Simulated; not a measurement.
### (5,5) carbon nanotube bundle (80 atoms): cheaper and dearer calculations compared

The cell holds 80 atoms: 80 C. Cell: a = 10.081 Å, b = 10.081 Å, c = 9.840 Å, α = 90.0°, β = 90.0°, γ = 120.0°. It derives from C (graphene). graphene sheet (a = 2.46 A) rolled into an (5,5) tube of diameter 6.78 A, 4 periods, hexagonal bundle with 3.3 A between walls; not relaxed, displaced by a Gaussian of 0.02 A. The structure's axis is c.

| Quantity | Value |
| --- | --- |
| method | Kohn-Sham DFT, PBE+D3(BJ), PAW (set soft_2), plane waves (and 4 further levels or steps) |
| program | unnamed code |
| settings of one run | cutoff 420 eV, 2×2×2 k-mesh, Fermi-Dirac occupations, smearing width 0.025 eV, threads 4, repeats 1×1×1 |
| cost | 7 runs, 17 min in all on 4 threads of Arm Neoverse V2, shared host (the runs of this entry) |
| notes | The program’s warnings: xc potential rough in thin density. At 80 atoms the fastest of the runs at a preset level, support functions medium, takes roughly 2.3 times the time of plane waves (whose run also made extra analyses, so the like-for-like ratio is larger), in 12 SCF cycles against 9. No gap is quoted: a carbon tube of such indices can be metallic, and the k-points needn’t hold the crossing of its bands. The geometry was built by rule, was displaced at random and isn’t relaxed at this level: its force components are 1.2 eV/Å r.m.s. |
| free energy per atom | -250.8639 eV/atom |
| density | 1.842 g/cm³ |
| pressure | 5.869 GPa |
| r.m.s. force component | 1.184 eV/Å |
| wall time of the 7 DFT runs | 17 min |

Tightening the reference moves its forces by 0.060 % with a cutoff of 600 eV and 4.5 % with the k-mesh 3×3×3, so it isn't converged in k-sampling. Of the other numerical variants, support functions high (0.059 %) and support functions medium (0.084 %) stay within 1 % of the reference. Among the changes of functional, dispersion, potentials or spin set against this reference, functional PBEsol+D3(BJ) moves the forces most, by 33 meV/Å r.m.s. (2.8 %).

[Hosts, paths, dates, database ids (printed as entryN), source tags and the programs' standing remarks are cut or masked in the printed files.]
